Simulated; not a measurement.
Records of electronic-structure calculations.

```json
{"subject": "Au wire along [110], 35 atoms a period: bands along the axis", "lattice_ang": [[19.28, 0.0, 0.0], [0.0, 21.508, 0.0], [0.0, 0.0, 2.8215]], "atoms": [["Au", 0.2823, 0.6358, 0.0], ["Au", 0.2781, 0.5, 0.0], ["Au", 0.2672, 0.7782, 0.0], ["Au", 0.5, 0.6365, 0.0], ["Au", 0.5, 0.5, 0.0], ["Au", 0.5, 0.7871, 0.0], ["Au", 0.7177, 0.6358, 0.0], ["Au", 0.7219, 0.5, 0.0], ["Au", 0.7328, 0.7782, 0.0], ["Au", 0.174, 0.3012, 0.5], ["Au", 0.1676, 0.4338, 0.5], ["Au", 0.1676, 0.5662, 0.5], ["Au", 0.174, 0.6988, 0.5], ["Au", 0.3795, 0.1681, 0.5], ["Au", 0.3932, 0.2971, 0.5], ["Au", 0.3897, 0.4325, 0.5], ["Au", 0.3897, 0.5675, 0.5], ["Au", 0.3932, 0.7029, 0.5], ["Au", 0.3795, 0.8319, 0.5], ["Au", 0.6205, 0.1681, 0.5], ["Au", 0.6068, 0.2971, 0.5], ["Au", 0.6103, 0.4325, 0.5], ["Au", 0.6103, 0.5675, 0.5], ["Au", 0.6068, 0.7029, 0.5], ["Au", 0.6205, 0.8319, 0.5], ["Au", 0.826, 0.3012, 0.5], ["Au", 0.8324, 0.4338, 0.5], ["Au", 0.8324, 0.5662, 0.5], ["Au", 0.826, 0.6988, 0.5], ["Au", 0.2823, 0.3642, 0.0], ["Au", 0.2672, 0.2218, 0.0], ["Au", 0.5, 0.3635, 0.0], ["Au", 0.5, 0.2129, 0.0], ["Au", 0.7177, 0.3642, 0.0], ["Au", 0.7328, 0.2218, 0.0]], "method": "DFT PBE, plane waves, PAW; relaxation of a wire's period; PAW set soft_1 (and 1 further level or step)", "program": "unnamed code", "settings_of_one_run": "cutoff 420 eV, 1×1×28 k-mesh, Fermi-Dirac occupations, smearing width 0.05 eV, PAW set soft 1", "cost": "2 runs, 43 s in all on 1 × NVIDIA GB200 with 16 threads of Arm Neoverse V2, shared host (the runs of this entry)", "notes": "Values taken over the cell’s volume include its vacuum. The program’s warnings: band table not solved further. Spin-orbit coupling is left out.", "results": {"cell_length_pbe": "2.822 Å", "ballistic_conductance_by_band_crossings_a_lower_bound_pbe": "27 G₀"}}
```

```json
{"subject": "Cu wire along [100], 37 atoms a period: bands along the axis", "lattice_ang": [[17.69, -0.0, 0.0], [-0.0, 17.69, 0.0], [0.0, 0.0, 3.486]], "atoms": [["Cu", 0.1945, 0.3988, 1.0], ["Cu", 0.1945, 0.6012, 1.0], ["Cu", 0.2942, 0.2942, 0.0], ["Cu", 0.2934, 0.5, 0.0], ["Cu", 0.2942, 0.7058, 0.0], ["Cu", 0.3988, 0.1945, 1.0], ["Cu", 0.3963, 0.3963, 0.0], ["Cu", 0.3963, 0.6037, 0.0], ["Cu", 0.3988, 0.8055, 1.0], ["Cu", 0.5, 0.2934, 1.0], ["Cu", 0.5, 0.5, 0.0], ["Cu", 0.5, 0.7066, 1.0], ["Cu", 0.6012, 0.1945, 1.0], ["Cu", 0.6037, 0.3963, 0.0], ["Cu", 0.6037, 0.6037, 0.0], ["Cu", 0.6012, 0.8055, 1.0], ["Cu", 0.7058, 0.2942, 0.0], ["Cu", 0.7066, 0.5, 0.0], ["Cu", 0.7058, 0.7058, 0.0], ["Cu", 0.8055, 0.3988, 1.0], ["Cu", 0.8055, 0.6012, 1.0], ["Cu", 0.1926, 0.5, 0.5], ["Cu", 0.2921, 0.3945, 0.5], ["Cu", 0.2921, 0.6055, 0.5], ["Cu", 0.3945, 0.2921, 0.5], ["Cu", 0.3966, 0.5, 0.5], ["Cu", 0.3945, 0.7079, 0.5], ["Cu", 0.5, 0.1926, 0.5], ["Cu", 0.5, 0.3966, 0.5], ["Cu", 0.5, 0.6034, 0.5], ["Cu", 0.5, 0.8074, 0.5], ["Cu", 0.6055, 0.2921, 0.5], ["Cu", 0.6034, 0.5, 0.5], ["Cu", 0.6055, 0.7079, 0.5], ["Cu", 0.7079, 0.3945, 0.5], ["Cu", 0.7079, 0.6055, 0.5], ["Cu", 0.8074, 0.5, 0.5]], "method": "DFT PBE, plane waves, PAW; relaxation of a wire's period; PAW set soft_1 (and 1 further level or step)", "program": "unnamed code", "settings_of_one_run": "cutoff 420 eV, 1×1×23 k-mesh, Fermi-Dirac occupations, smearing width 0.05 eV, PAW set soft 1", "cost": "2 runs, 42 s in all on 1 × NVIDIA GB200 with 16 threads of Arm Neoverse V2, shared host (the runs of this entry)", "notes": "Values taken over the cell’s volume include its vacuum. The program’s warnings: band table not solved further.", "results": {"cell_length_pbe": "3.486 Å", "ballistic_conductance_by_band_crossings_a_lower_bound_pbe": "10 G₀"}}
```

## Mo wire along [100], 45 atoms a period: bands along the axis

The cell holds 45 atoms: 45 Mo. Its edges and angles: a = 22.600 Å, b = 22.600 Å, c = 3.125 Å, α = 90.0°, β = 90.0°, γ = 90.0°. Vacuum lies along a and b. The structure's axis is c.

- method: DFT PBE, plane waves, PAW; relaxation of a wire's period; PAW set soft_1 (and 1 further level or step)
- program: unnamed code
- settings of one run: cutoff 420 eV, 1×1×26 k-mesh, Fermi-Dirac occupations, smearing width 0.05 eV, PAW set soft 1
- cost: 2 runs, 37 s in all on 1 × NVIDIA GB200 with 16 threads of Arm Neoverse V2, shared host (the runs of this entry)
- notes: Values taken over the cell’s volume include its vacuum. The program’s warnings: band table not solved further.
- cell length, PBE: 3.125 Å
- ballistic conductance by band crossings, a lower bound, PBE: 29 G₀

Under PBE the cell's length is 3.13 Å, and the bands cross the Fermi level 29 times between Γ and Z, which gives a perfect wire at least 29 G₀ (opposite crossings within one step of the path cancel in such a count). No spin was allowed, though thin wires with open d shells can turn magnetic.

```json
{"subject": "Al wire along [110], 37 atoms a period: bands along the axis", "lattice_ang": [[22.96, 0.0, 0.0], [0.0, 21.084, 0.0], [0.0, 0.0, 2.7907]], "atoms": [["Al", 0.1511, 0.5, 0.0], ["Al", 0.3241, 0.3661, 0.0], ["Al", 0.3211, 0.2329, 0.0], ["Al", 0.3204, 0.5, 0.0], ["Al", 0.5, 0.3629, 0.0], ["Al", 0.5, 0.2251, 0.0], ["Al", 0.5, 0.5, 0.0], ["Al", 0.6759, 0.3661, 0.0], ["Al", 0.6789, 0.2329, 0.0], ["Al", 0.6796, 0.5, 0.0], ["Al", 0.8489, 0.5, 0.0], ["Al", 0.2344, 0.2977, 0.5], ["Al", 0.2327, 0.4284, 0.5], ["Al", 0.2327, 0.5715, 0.5], ["Al", 0.2344, 0.7023, 0.5], ["Al", 0.4085, 0.1665, 0.5], ["Al", 0.4127, 0.2983, 0.5], ["Al", 0.4109, 0.4332, 0.5], ["Al", 0.4109, 0.5668, 0.5], ["Al", 0.4127, 0.7017, 0.5], ["Al", 0.4085, 0.8335, 0.5], ["Al", 0.5915, 0.1665, 0.5], ["Al", 0.5873, 0.2983, 0.5], ["Al", 0.5891, 0.4332, 0.5], ["Al", 0.5891, 0.5668, 0.5], ["Al", 0.5873, 0.7017, 0.5], ["Al", 0.5915, 0.8335, 0.5], ["Al", 0.7656, 0.2977, 0.5], ["Al", 0.7673, 0.4284, 0.5], ["Al", 0.7673, 0.5715, 0.5], ["Al", 0.7656, 0.7023, 0.5], ["Al", 0.3241, 0.6339, 0.0], ["Al", 0.3211, 0.767, 0.0], ["Al", 0.5, 0.6371, 0.0], ["Al", 0.5, 0.7749, 0.0], ["Al", 0.6759, 0.6339, 0.0], ["Al", 0.6789, 0.767, 0.0]], "method": "DFT PBE, plane waves, PAW; relaxation of a wire's period; PAW set soft_1 (and 1 further level or step)", "program": "unnamed code", "settings_of_one_run": "cutoff 420 eV, 1×1×29 k-mesh, Fermi-Dirac occupations, smearing width 0.05 eV, PAW set soft 1", "cost": "2 runs, 14 s in all on 1 × NVIDIA GB200 with 16 threads of Arm Neoverse V2, shared host (the runs of this entry)", "notes": "Values taken over the cell’s volume include its vacuum. The program’s warnings: band table not solved further.", "results": {"cell_length_pbe": "2.791 Å", "ballistic_conductance_by_band_crossings_a_lower_bound_pbe": "23 G₀"}}
```

```json
{"subject": "Ag wire along [110], 37 atoms a period: bands along the axis", "lattice_ang": [[23.4, 0.0, 0.0], [0.0, 21.472, 0.0], [0.0, 0.0, 2.8907]], "atoms": [["Ag", 0.1464, 0.5, 0.0], ["Ag", 0.3207, 0.634, 0.0], ["Ag", 0.3205, 0.5, 0.0], ["Ag", 0.3207, 0.7722, 0.0], ["Ag", 0.5, 0.6358, 0.0], ["Ag", 0.5, 0.5, 0.0], ["Ag", 0.5, 0.7739, 0.0], ["Ag", 0.6793, 0.634, 0.0], ["Ag", 0.6795, 0.5, 0.0], ["Ag", 0.6793, 0.7722, 0.0], ["Ag", 0.8536, 0.5, 0.0], ["Ag", 0.2361, 0.2975, 0.5], ["Ag", 0.2296, 0.4307, 0.5], ["Ag", 0.2296, 0.5693, 0.5], ["Ag", 0.2361, 0.7025, 0.5], ["Ag", 0.4096, 0.1653, 0.5], ["Ag", 0.4109, 0.2976, 0.5], ["Ag", 0.4105, 0.4323, 0.5], ["Ag", 0.4105, 0.5678, 0.5], ["Ag", 0.4109, 0.7024, 0.5], ["Ag", 0.4096, 0.8347, 0.5], ["Ag", 0.5904, 0.1653, 0.5], ["Ag", 0.5891, 0.2976, 0.5], ["Ag", 0.5895, 0.4323, 0.5], ["Ag", 0.5895, 0.5678, 0.5], ["Ag", 0.5891, 0.7024, 0.5], ["Ag", 0.5904, 0.8347, 0.5], ["Ag", 0.7639, 0.2975, 0.5], ["Ag", 0.7704, 0.4307, 0.5], ["Ag", 0.7704, 0.5693, 0.5], ["Ag", 0.7639, 0.7025, 0.5], ["Ag", 0.3207, 0.3661, 0.0], ["Ag", 0.3207, 0.2278, 0.0], ["Ag", 0.5, 0.3642, 0.0], ["Ag", 0.5, 0.2261, 0.0], ["Ag", 0.6793, 0.3661, 0.0], ["Ag", 0.6793, 0.2278, 0.0]], "method": "DFT PBE, plane waves, PAW; relaxation of a wire's period; PAW set soft_1 (and 1 further level or step)", "program": "unnamed code", "settings_of_one_run": "cutoff 420 eV, 1×1×28 k-mesh, Fermi-Dirac occupations, smearing width 0.05 eV, PAW set soft 1", "cost": "2 runs, 25 s in all on 1 × NVIDIA GB200 with 16 threads of Arm Neoverse V2, shared host (the runs of this entry)", "notes": "Values taken over the cell’s volume include its vacuum. The program’s warnings: band table not solved further.", "results": {"cell_length_pbe": "2.891 Å", "ballistic_conductance_by_band_crossings_a_lower_bound_pbe": "24 G₀"}}
```

[Logs are printed without paths, hosts, clocks, repeated set-up lines and the standing remarks that a program may print on its own settings, such as how far it seeks lower states.]

[Hosts, paths, dates, database ids (printed as entryN), source tags and the programs' standing remarks are cut or masked in the printed files.]
